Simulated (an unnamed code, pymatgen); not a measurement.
# Powder indexing, worked

The list is the powder pattern of one crystalline phase, taken with Cu Kα (mean) X-rays, λ = 1.54184 Å. Its formula is Mg3As. Its calculated density is 2.66 g/cm³.

Calculated pattern (pymatgen): kinematic powder X-ray diffraction, neutral independent atoms without anomalous dispersion, Lorentz-polarisation factor of an unpolarised beam without monochromator, isotropic B of 0.61 Å² (As) and 0.97 Å² (Mg). Listed are lines of intensity 0.1 or more between 5° and 75°, the first 20.

| 2θ (°) | I |
| --- | --- |
| 17.453 | 100.0 |
| 30.471 | 9.7 |
| 33.811 | 31.6 |
| 33.909 | 65.7 |
| 35.329 | 40.5 |
| 42.451 | 55.5 |
| 46.226 | 8.8 |
| 47.333 | 18.6 |
| 49.705 | 3.5 |
| 54.151 | 18.6 |
| 54.352 | 7.0 |
| 56.379 | 21.5 |
| 59.744 | 5.5 |
| 62.508 | 0.5 |
| 62.753 | 5.6 |
| 63.414 | 1.8 |
| 65.384 | 2.4 |
| 66.328 | 2.9 |
| 66.506 | 1.3 |
| 68.254 | 2.3 |

**Task.** Index the lines, give the cell and say what the absences tell of the space group.

The lines index on hexagonal axes, where 1/d² = 4(h² + hk + k²)/(3a²) + l²/c². Least squares over the listed lines gives 4/(3a²) = 0.038732 and 1/c² = 0.026088 Å⁻².

```
2θ (°)  1/d² obs  hkl  1/d² calc
17.453   0.03873  100    0.03873
30.471   0.11620  110    0.11620
33.811   0.14228  111    0.14228
33.909   0.14308  102    0.14308
35.329   0.15493  200    0.15493
42.451   0.22054  112    0.22055
46.226   0.25928  202    0.25928
47.333   0.27112  210    0.27112
49.705   0.29721  211    0.29721
54.151   0.34859  300    0.34859
54.352   0.35099  113    0.35098
56.379   0.37548  212    0.37547
59.744   0.41740  004    0.41740
62.508   0.45294  302    0.45294
62.753   0.45613  104    0.45613
63.414   0.46478  220    0.46478
65.384   0.49087  221    0.49087
66.328   0.50352  310    0.50352
66.506   0.50591  213    0.50591
68.254   0.52961  311    0.52960
```

Cell: a = 5.8672 Å, c = 6.1913 Å; volume 184.6 Å³.

In the true structure no condition holds for general hkl: the lattice is primitive. Further conditions: 0kl: l=2n (conditions on zones mark glide planes, those on rows screw axes). Absences alone leave P3c1, P-3c1, P6_3cm, P-6c2 and P6_3/mcm; intensities must choose among them.

Z = ρV/(1.6605 M) = 2.66 × 184.6/(1.6605 × 147.84) = 2.00, so Z = 2.

The structure behind the pattern is Mg3As in P6_3/mcm (no. 193):

| site | atom | x | y | z |
| --- | --- | --- | --- | --- |
| 2b | As | 0 | 0 | 0 |
| 6g | Mg | 0.3769 | 0 | 1/4 |

A made-up structure: cell and coordinates come from a r2SCAN relaxation of a made-up starting structure.

Measured cost of the runs behind these results (Mg3As), all on 4 threads of Intel Xeon Platinum 8488C (Sapphire Rapids), shared host:

| program | run | level | atoms | k-mesh | cutoff | wall time |
| --- | --- | --- | --- | --- | --- | --- |
| pymatgen | X-ray powder pattern | – | – | – | – | 1.2 s |
| unnamed code | cell relaxation | r2SCAN | 8 | 5×5×5 | 500 eV | 62 s |

[Logs are printed without paths, hosts, clocks, repeated set-up lines and the standing remarks that a program may print on its own settings, such as how far it seeks lower states.]

[A formula made up here can match a known compound.]
